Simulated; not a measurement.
# SrZrO3 (model cell, started as cubic perovskite with Zr in the octahedra): following an unstable mode, part 3 of 3

Wanted: the energy along a soft mode of SrZrO3 (model cell, started as cubic perovskite with Zr in the octahedra) and the structure at the end.

DFT LDA, scalar-relativistic, plane waves, PAW; PAW set soft_1.

So far. Step 5 (Energy along the mode, all amplitudes (two of the runs …): The lowest of the steps tried is at 0.45 Å, 41.5 meV/atom below the parent; the bottom of the well need not coincide with a step. Step 7 (The new phase in its own primitive cell): The largest force component left is 0.17 meV/Å and the pressure is 0.000 GPa, within the tolerances set. The cell now holds 13.35 Å³/atom. The relaxed cell has a = 5.680, c = 16.548 Å (conventional setting).

The structure was built from a prototype and need not be the compound's stable phase.

**8. Modes of the new phase, k-mesh 6×6×6**

A relaxed structure may still be a saddle point, so its zone-centre modes are computed. The response to a homogeneous field gives the Born charges and the dielectric tensor.

The input, input.yaml:

```yaml
crystal:
  lattice:
    - [-2.8398716866, 2.8398716866, 8.2740527962]
    - [2.8398716866, -2.8398716866, 8.2740527962]
    - [2.8398716866, 2.8398716866, -8.2740527962]
  atoms:
    - { symbol: Sr, position: [0.75, 0.25, 0.5] }
    - { symbol: Sr, position: [0.25, 0.75, 0.5] }
    - { symbol: Sr, position: [0.0, 0.5, 0.5] }
    - { symbol: Sr, position: [0.5, 0.0, 0.5] }
    - { symbol: Zr, position: [0.6251988893, 0.6251988893, 0.0] }
    - { symbol: Zr, position: [0.1251988893, 0.1251988893, 0.0] }
    - { symbol: Zr, position: [0.8748011107, 0.8748011107, 0.0] }
    - { symbol: Zr, position: [0.3748011107, 0.3748011107, 0.0] }
    - { symbol: O, position: [0.3129614342, 0.8129614342, 0.8753554807] }
    - { symbol: O, position: [0.9376059535, 0.4376059535, 0.1246445193] }
    - { symbol: O, position: [0.6870385658, 0.1870385658, 0.1246445193] }
    - { symbol: O, position: [0.0623940465, 0.5623940465, 0.8753554807] }
    - { symbol: O, position: [0.8129614342, 0.9376059535, 0.5] }
    - { symbol: O, position: [0.4376059535, 0.3129614342, 0.5] }
    - { symbol: O, position: [0.1870385658, 0.0623940465, 0.5] }
    - { symbol: O, position: [0.5623940465, 0.6870385658, 0.5] }
    - { symbol: O, position: [0.75, 0.75, 0.0] }
    - { symbol: O, position: [0.25, 0.25, 0.0] }
    - { symbol: O, position: [0.0, 0.0, 0.0] }
    - { symbol: O, position: [0.5, 0.5, 0.0] }
kpoints:
  mp_grid: { grid: [6, 6, 6] }
hamiltonian:
  xc: lda
  pseudopotentials: { kind: paw, paw: { folder: soft_1 }, xc_functional: pbe }
scf:
  occupations: { method: fixed }
output:
  eigenvalues: true
phonons:
  method: dfpt
  dielectric: true
  rigid_motions: translations
```

Run with:

```
> dft run input.yaml --threads 4 --pin off --max-ram 16384MiB --backend cpu --events-out ev --progress --plain --runs-dir out
```

Numbers of over 12 decimals in the logs are rounded to 6 here.

What it wrote:

```text
[...]
Crystal: 20 atoms, lattice volume = 266.917 Å³
Basis set: ecut = 420 eV, 5227 PW (Γ), exchange–correlation on 128×128×128 points (8 copies of the dense FFT grid, shifted against one another)
Bands: 100, of which v1, the nominal top of the filled ones, is band 80 counted from 1 (79 counted from 0)
Symmetry: 16 space group operations
k-points: 112 of 216 (irreducible under 1 space group operation, time reversal used)
[...]
SCF iter   1: F=—  HF=-36789.952915 eV  |F-HF|=—  |Δ(HF+E_count)|=         —  Δρ=5.65e-2  dr2=6.37e0  ethr=3.10e-3  ⟨swp⟩=5.7  Hψ=45956  notcnv=0  defer=1904
[...]
SCF iter  13: F=-36788.455375 eV  HF=-36788.455375 eV  |F-HF|=7.28e-12  |Δ(HF+E_count)|=  2.91e-11  Δρ=3.77e-8  dr2=3.68e-12  ethr=1.00e-12  ⟨swp⟩=21.6  Hψ=101885  notcnv=0
SCF 1 converged in 13 iterations: F = -36788.455375 eV  dr2 = 3.68e-12
[...]
NSCF: frozen V_eff on 4 k-points
DFPT response loops at Γ: preconditioner auto → Resta (q_TF=auto, 2.505 Å⁻¹)  ε∞=4.1 (no band partly filled); β = 1.00, the filter's whole step (`scf.mixing.beta` (0.50) is not read by the response loops at its default; to damp them type it under 1.00, their step now; it binds the ground state too); Broyden in place of MSR1
SCF converged after 13 iterations
Free energy (F): -36788.455375 eV
[...]
Internal energy: -36788.455375 eV  (E = F + TS)
E sigma→0 (E₀):  -36788.455375 eV
Fermi energy:    9.175748 eV
[...]
--- Band table (eV; the first three rows and the last of 112) ---
  k-point 0: bands = [... 76 lower, 9.0708, 9.0708, 9.1463, 9.1463, 12.6748, 12.6748, 13.2641, 13.5568, ... 16 higher]
  k-point 1: bands = [... 76 lower, 8.9078, 8.9456, 8.9855, 9.0301, 12.7840, 13.2283, 13.7835, 14.0119, ... 16 higher]
  k-point 2: bands = [... 76 lower, 8.7412, 8.8681, 8.9318, 8.9503, 13.0134, 14.3454, 14.4319, 14.4542, ... 16 higher]
  k-point 111: bands = [... 76 lower, 9.1246, 9.1246, 9.1757, 9.1757, 13.3884, 13.4075, 13.5942, 13.5942, ... 16 higher]
--- Phonons (Γ-DFPT): 12 representative perturbations + reference, on 112 of 216 k-points (Σ response iterations 54) ---
  k mesh reduced under 1 symmetry operation, with k and −k counted as one. Each operation leaves every solved perturbation unchanged. A smaller set is not considered because the run solves the response to a homogeneous field
  ASR residual: 7.718e-5 → 0.000e0 eV/Å²; symmetrization residual: 5.689e-6 eV/Å²
  ASR residual per site (eV/Å²): 1.99e-5 1.99e-5 2.85e-5 2.85e-5 7.72e-5 7.72e-5 7.72e-5 7.72e-5 3.95e-5 3.95e-5 3.95e-5 3.95e-5 3.95e-5 3.95e-5 3.95e-5 3.95e-5 2.06e-5 2.06e-5 5.43e-5 5.43e-5
  Γ frequencies (cm⁻¹): -45.57 -45.57 0.00 0.00 0.00 47.53 47.53 51.16 51.16 89.72 89.72 108.11 108.11 119.56 124.59 129.22 129.22 135.65 135.65 162.66 173.51 194.38 194.38 222.71 227.66 227.66 228.34 235.74 235.74 243.50 245.36 245.36 245.74 246.52 250.16 254.71 282.39 324.49 324.49 327.31 327.31 360.91 360.91 360.97 360.97 423.00 423.75 447.35 511.92 511.92 520.77 520.77 553.91 567.43 573.40 579.04 583.07 769.30 797.79 800.02
  ε∞ (high-frequency dielectric tensor):
        4.630159     0.000000     0.000000
        0.000000     4.630159     0.000000
        0.000000     0.000000     4.741600
  softest optical mode at Γ: -45.57 cm⁻¹; the repairs (sum rule, projections) moved no ω² at Γ by more than (2.71 cm⁻¹)²
  Born effective charges Z* (e; rows j = field, columns β = displacement):
    site 0:
         2.38856    0.00000   -0.00000
         0.00000    2.38856   -0.00000
        -0.00000    0.00000    2.72468
    site 1:
         2.38856    0.00000   -0.00000
         0.00000    2.38856   -0.00000
        -0.00000    0.00000    2.72468
    site 2:
         2.47403    0.21041   -0.00000
         0.21041    2.47403   -0.00000
        -0.00000    0.00000    2.79819
    site 3:
         2.47403   -0.21041   -0.00000
        -0.21041    2.47403   -0.00000
        -0.00000    0.00000    2.79819
    site 4:
         5.89948   -0.47104   -0.00000
         0.47104    5.89948   -0.00000
        -0.00000    0.00000    5.95564
    site 5:
         5.89948    0.47104   -0.00000
        -0.47104    5.89948   -0.00000
        -0.00000    0.00000    5.95564
    site 6:
         5.89948    0.47104   -0.00000
        -0.47104    5.89948   -0.00000
        -0.00000    0.00000    5.95564
    site 7:
         5.89948   -0.47104   -0.00000
         0.47104    5.89948   -0.00000
        -0.00000    0.00000    5.95564
    site 8:
        -3.25167    1.36618   -0.00443
         1.36618   -3.25167   -0.00443
        -0.00058   -0.00058   -1.98849
    site 9:
        -3.25167    1.36618    0.00443
         1.36618   -3.25167    0.00443
         0.00058    0.00058   -1.98849
    site 10:
        -3.25167    1.36618   -0.00443
         1.36618   -3.25167   -0.00443
        -0.00058   -0.00058   -1.98849
    site 11:
        -3.25167    1.36618    0.00443
         1.36618   -3.25167    0.00443
         0.00058    0.00058   -1.98849
    site 12:
        -3.25167   -1.36618    0.00443
[...]
site 13:
[...]
site 14:
[...]
site 15:
[...]
site 16:
[...]
site 17:
[...]
site 18:
[...]
site 19:
[...]
Z* charge neutrality: 3.487e-5 e pre-enforcement
  k-mesh period / interband length: 34.1 Å / 1.56 Å = 21.86 at k = (0.0000, 0.0000, 0.0000), direct gap 3.528 eV — 14 or more, which is no proof of convergence
  optical modes at Γ without the LO–TO term, one row a degenerate level:
      ω (cm⁻¹)  modes    IR ((D/Å)²/amu)
[...]
optical modes at Γ + LO–TO along q̂ = [1.0000, 0.0000, 0.0000]:
      ω (cm⁻¹)  modes    IR ((D/Å)²/amu)
[...]
optical modes at Γ + LO–TO along q̂ = [0.0000, 1.0000, 0.0000]:
      ω (cm⁻¹)  modes    IR ((D/Å)²/amu)
[...]
optical modes at Γ + LO–TO along q̂ = [0.0000, 0.0000, 1.0000]:
      ω (cm⁻¹)  modes    IR ((D/Å)²/amu)
[...]
423.75      1             0.0000
        447.35      1             0.0000
        511.92      2             0.0000
        520.77      2           163.9994
        567.43      1             0.0000
        573.40      1             0.0000
        579.04      1             0.0000
        583.07      1             0.0000
        751.88      1           188.7618
        769.83      1             6.3299
        797.79      1             0.0000
        800.02      1             0.0000
```

It took 21 min on 4 threads of Intel Xeon 6975P-C (Granite Rapids), shared host; peak memory 10 GiB.

Numbers from this step:

| Item | Value |
| --- | --- |
| sum-rule residual before enforcement | 7.72e-5 eV/Å² |
| miss of the charge sum rule | 3.49e-5 e |
| point group | 4/mmm |
| highest optical mode at the zone centre (no LO-TO term) | 800.0 cm⁻¹ |
| lowest optical zone-centre mode | -45.57 cm⁻¹ |
| mean high-frequency dielectric constant | 4.667 |
| largest Born charge (third of the trace) | 5.918 e |
| top of the zone-centre spectrum with the field | 800.0 cm⁻¹ |

Without the LO-TO term. Patterns of degenerate modes are one choice out of their space. Modes at Γ, with each element's share of the kinetic energy (negative means imaginary); the lowest 24 and highest 6 of 60:

| mode | frequency (cm⁻¹) | symmetry | Sr % | Zr % | O % |
| --- | --- | --- | --- | --- | --- |
| 1 | -45.6 | Eu | 38 | 1 | 61 |
| 2 | -45.6 | Eu | 38 | 1 | 61 |
| 3 | 0.0 | acoustic | 39 | 40 | 21 |
| 4 | 0.0 | acoustic | 39 | 40 | 21 |
| 5 | 0.0 | acoustic | 39 | 40 | 21 |
| 6 | 47.5 | Eg | 53 | 0 | 47 |
| 7 | 47.5 | Eg | 53 | 0 | 47 |
| 8 | 51.2 | Eu | 81 | 3 | 16 |
| 9 | 51.2 | Eu | 81 | 3 | 16 |
| 10 | 89.7 | Eu | 56 | 3 | 41 |
| 11 | 89.7 | Eu | 56 | 3 | 41 |
| 12 | 108.1 | Eg | 13 | 37 | 49 |
| 13 | 108.1 | Eg | 13 | 37 | 49 |
| 14 | 119.6 | B1u | 92 | 0 | 8 |
| 15 | 124.6 | B2g | 93 | 0 | 7 |
| 16 | 129.2 | Eu | 51 | 11 | 39 |
| 17 | 129.2 | Eu | 51 | 11 | 39 |
| 18 | 135.7 | Eg | 19 | 60 | 20 |
| 19 | 135.7 | Eg | 19 | 60 | 20 |
| 20 | 162.7 | A2u | 61 | 18 | 21 |
| 21 | 173.5 | A2u | 92 | 1 | 7 |
| 22 | 194.4 | Eu | 17 | 43 | 39 |
| 23 | 194.4 | Eu | 17 | 43 | 39 |
| 24 | 222.7 | A2u | 1 | 39 | 60 |
| 55 | 573.4 | A2g | 0 | 1 | 99 |
| 56 | 579.0 | B2u | 0 | 0 | 100 |
| 57 | 583.1 | B1g | 0 | 0 | 100 |
| 58 | 769.3 | A2u | 1 | 0 | 99 |
| 59 | 797.8 | A1u | 0 | 1 | 99 |
| 60 | 800.0 | A2g | 0 | 1 | 99 |

Displacements in mode 1 (-45.6 cm⁻¹), the largest set to 1:
```
Sr1  0.22  0.04  0.00
Sr2  0.22  0.04  0.00
Sr3 -0.27 -0.31  0.00
Sr4 -0.18  0.23  0.00
Zr5 -0.01  0.04  0.00
Zr6  0.01 -0.04  0.00
Zr7  0.01 -0.04  0.00
Zr8 -0.01  0.04  0.00
O9   0.04  0.06 -0.40
O10  0.04  0.06  0.40
O11  0.04  0.06 -0.40
O12  0.04  0.06  0.40
O13  0.03 -0.05  0.29
O14  0.03 -0.05 -0.29
O15  0.03 -0.05  0.29
O16  0.03 -0.05 -0.29
```

Displacements in mode 30 (243.5 cm⁻¹), the largest set to 1:
```
Sr1  0.00  0.00  0.00
Sr2  0.00  0.00  0.00
Sr3  0.00  0.00  0.00
Sr4  0.00  0.00  0.00
Zr5  0.00  0.00 -1.00
Zr6  0.00  0.00  1.00
Zr7  0.00  0.00 -1.00
Zr8  0.00  0.00  1.00
O9  -0.04  0.04  0.00
O10  0.04 -0.04  0.00
O11  0.04 -0.04  0.00
O12 -0.04  0.04  0.00
O13 -0.04 -0.04  0.00
O14  0.04  0.04  0.00
O15  0.04  0.04  0.00
O16 -0.04 -0.04  0.00
```

Optical modes at the zone centre, without and with the macroscopic field of the longitudinal modes; each column is sorted by frequency, so a row need not hold one and the same mode. Modes with and without the field, by row, the first 40 of 57 rows:

| rank among optical modes | no field (cm⁻¹) | q along (1, 0, 0) (cm⁻¹) | q along (0, 0, 1) (cm⁻¹) |
| --- | --- | --- | --- |
| 1 | -45.6 | -45.6 | -45.6 |
| 2 | -45.6 | -45.6 | -45.6 |
| 3 | 47.5 | 47.5 | 47.5 |
| 4 | 47.5 | 47.5 | 47.5 |
| 5 | 51.2 | 51.2 | 51.2 |
| 6 | 51.2 | 64.4 | 51.2 |
| 7 | 89.7 | 89.7 | 89.7 |
| 8 | 89.7 | 108.1 | 89.7 |
| 9 | 108.1 | 108.1 | 108.1 |
| 10 | 108.1 | 119.6 | 108.1 |
| 11 | 119.6 | 124.6 | 119.6 |
| 12 | 124.6 | 128.2 | 124.6 |
| 13 | 129.2 | 129.2 | 129.2 |
| 14 | 129.2 | 135.7 | 129.2 |
| 15 | 135.7 | 135.7 | 135.7 |
| 16 | 135.7 | 139.8 | 135.7 |
| 17 | 162.7 | 162.7 | 172.1 |
| 18 | 173.5 | 173.5 | 174.6 |
| 19 | 194.4 | 194.4 | 194.4 |
| 20 | 194.4 | 210.1 | 194.4 |
| 21 | 222.7 | 222.7 | 227.7 |
| 22 | 227.7 | 227.7 | 227.7 |
| 23 | 227.7 | 228.3 | 228.3 |
| 24 | 228.3 | 235.7 | 235.7 |
| 25 | 235.7 | 235.7 | 235.7 |
| 26 | 235.7 | 241.1 | 243.5 |
| 27 | 243.5 | 243.5 | 245.4 |
| 28 | 245.4 | 245.4 | 245.4 |
| 29 | 245.4 | 245.7 | 245.7 |
| 30 | 245.7 | 246.5 | 246.5 |
| 31 | 246.5 | 250.2 | 250.2 |
| 32 | 250.2 | 254.7 | 254.7 |
| 33 | 254.7 | 282.4 | 282.4 |
| 34 | 282.4 | 298.2 | 324.5 |
| 35 | 324.5 | 324.5 | 324.5 |
| 36 | 324.5 | 327.3 | 327.3 |
| 37 | 327.3 | 327.3 | 327.3 |
| 38 | 327.3 | 358.6 | 360.9 |
| 39 | 360.9 | 360.9 | 360.9 |
| 40 | 360.9 | 361 | 361 |

Born charge (rows field, columns displacement) (e), principal values of the symmetric part by kind of site:

| atom | atoms with these values | low | middle | high | mean |
| --- | --- | --- | --- | --- | --- |
| Sr1 | 2 | 2.39 | 2.39 | 2.72 | 2.50 |
| Sr3 | 2 | 2.26 | 2.68 | 2.80 | 2.58 |
| Zr5 | 4 | 5.90 | 5.90 | 5.96 | 5.92 |
| O9 | 8 | -4.62 | -1.99 | -1.89 | -2.83 |
| O17 | 2 | -4.72 | -1.82 | -1.82 | -2.79 |
| O19 | 2 | -4.76 | -1.83 | -1.83 | -2.81 |

In full for Zr5:

```
 5.90 -0.47  0.00
 0.47  5.90  0.00
 0.00  0.00  5.96
```

High-frequency dielectric tensor:

```
4.63 0.00 0.00
0.00 4.63 0.00
0.00 0.00 4.74
```

Transverse modes; imaginary modes are left out. Infrared lines, with heights relative to the strongest:

| position (cm⁻¹) | lines merged | relative intensity |
| --- | --- | --- |
| 51 | 1 | 18 |
| 90 | 1 | 35 |
| 129 | 1 | 0.4 |
| 163 | 1 | 14 |
| 174 | 1 | 0.2 |
| 194 | 1 | 31 |
| 223 | 1 | 65 |
| 228 | 2 | 31 |
| 245 | 1 | 12 |
| 255 | 1 | 0.1 |
| 324 | 1 | 20 |
| 361 | 2 | 1.4 |
| 521 | 1 | 100 |
| 554 | 1 | 54 |

Before it was imposed, the acoustic sum rule was missed by 7.7e-5 eV/Å² and the charge sum rule by 3.5e-5 e. Small misses are needed for a sound result but don't prove that mesh and cutoff are converged. The lowest optical mode is imaginary, 45.6i cm⁻¹, so the energy falls along it.

**9. The phases reached**

The phases reached along the modes that were followed are set side by side.

Energies are those of the first relaxation, on the mesh of the frozen mode; space group, volume and gap are those of the last relaxation. Phases, by row:

| mode frozen in | space group | energy from parent (meV/atom) | volume (Å³/atom) | gap on mesh (eV) | lowest zone-centre optical mode (cm⁻¹) | largest shift (Å) |
| --- | --- | --- | --- | --- | --- | --- |
| parent | Pm-3m | 0 | 13.74 | 3.329 | – | – |
| q = (-0.5, -0.5, -0.5), 195i cm⁻¹ | I4/mcm | -55.88 | 13.33 | 3.757 | -89.5 | 0.508 |
| q = (-0.5, -0.5, -0.5), 195i cm⁻¹ | R-3c | -58.3 | 13.37 | 3.732 | -57 | 0.418 |
| q = (-0.5, -0.5, -0.5), 195i cm⁻¹ | Imma | -62.23 | 13.34 | 3.633 | 72.9 | 0.508 |
| q = (0.25, -0.5, -0.5), 189i cm⁻¹ | I4/mcm | -51.25 | 13.35 | 3.499 | -45.6 | 0.501 |

**10. What came out**

```yaml
unstable_mode_of_the_parent: q = (0.25, -0.5, -0.5), 189i cm⁻¹
depth_at_the_lowest_point_sampled: 41.5 meV/atom
largest_atomic_shift_at_that_point: 0.45 Å
space_group_reached_within_0p01_a: I4/mcm
energy_gained_over_the_parent_first_relaxation_on_the_mesh_of_the_frozen_mode: 51.3 meV/atom
volume_per_atom_phase_reached: 13.3 Å³
gap_on_the_k_mesh_phase_reached: 3.50 eV
lowest_optical_zone_centre_mode_phase_reached: -45.6 cm⁻¹
highest_optical_mode_at_the_zone_centre_no_lo_to_term_phase_reached: 800 cm⁻¹
```

**Reading.** Along this mode the structure falls into I4/mcm, 51.3 meV/atom below the parent. At the parent's cell the well is 41.54 meV/atom deep on the steps tried, with its lowest point at a shift of 0.45 Å. Relaxing atoms and cell changes the gain by +9.71 meV/atom against the lowest step (energies at zero smearing). The new phase still has an imaginary mode at the zone centre of its cell, so it is a saddle point on the way to a lower structure. Of the 4 patterns followed to their end from this parent, this one ends 11.0 meV/atom above the lowest, Imma. Each path keeps the symmetry of its pattern, so a lower phase may lie along a pattern not tried. The PAW files were made for PBE and serve the other functionals too. The starting cell was built on a prototype and not taken from a measurement, so the phase need not exist.

[Logs are printed without paths, hosts, clocks, repeated set-up lines and the standing remarks that a program may print on its own settings, such as how far it seeks lower states.]

[Hosts, paths, dates, database ids (printed as entryN), source tags and the programs' standing remarks are cut or masked in the printed files.]
